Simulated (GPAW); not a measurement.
Entries from a set of simulations; values are calculated unless marked as measured.

```cif
data_ta2h2no2
_symmetry_space_group_name_H-M 'P 1'
_symmetry_Int_Tables_number 1
_cell_length_a 3.2129
_cell_length_b 3.2129
_cell_length_c 22.7203
_cell_angle_alpha 90.000
_cell_angle_beta 90.000
_cell_angle_gamma 120.000
_cell_volume 203.11
loop_
_atom_site_label
_atom_site_type_symbol
_atom_site_fract_x
_atom_site_fract_y
_atom_site_fract_z
_atom_site_occupancy
H1 H 0.33333 0.66667 0.35211 1
O2 O 0.33333 0.66667 0.39556 1
Ta3 Ta 0.66667 0.33333 0.45332 1
N4 N 0.00000 0.00000 0.50000 1
Ta5 Ta 0.33333 0.66667 0.54667 1
O6 O 0.66667 0.33333 0.60444 1
H7 H 0.66667 0.33333 0.64789 1
_calc_subject 'Ta2N(OH)2 MXene monolayer in an electric field'
_calc_method 'GPAW, PAW setups; slab in vacuum (and 2 further levels or steps)'
_calc_program 'GPAW 26.7.0'
_calc_settings_of_one_run 'mode pw, cutoff 500 eV, PBE, k mesh (12, 12), fermi-dirac smearing, smearing width 0.05 eV, nbands 160, dipole on, probe 5.8 Å, vac 8 Å'
_calc_cost '9 runs, 37 min in all on 1 thread of AMD EPYC 9B14 (Zen 4), shared host (the runs of this entry)'
_calc_notes 'The cell holds an odd number of electrons, so without spin polarisation it must come out metallic and without a moment, whatever its true state. The layer’s cell and atoms come from the relaxation; spin-orbit coupling and temperature are left out.'
_calc_work_function_upper_and_lower_face '2.856 and 2.841 eV'
_calc_dipole_along_the_normal '-8.0e-4 e Å'
_calc_induced_dipole_per_field '0.567 e Å per V/Å'
_calc_out_of_plane_polarisability_per_area_alpha_eps_0_a '11.5 Å'
```

[Logs are printed without paths, hosts, clocks, repeated set-up lines and the standing remarks that a program may print on its own settings, such as how far it seeks lower states.]

[Hosts, paths, dates, database ids (printed as entryN), source tags and the programs' standing remarks are cut or masked in the printed files.]
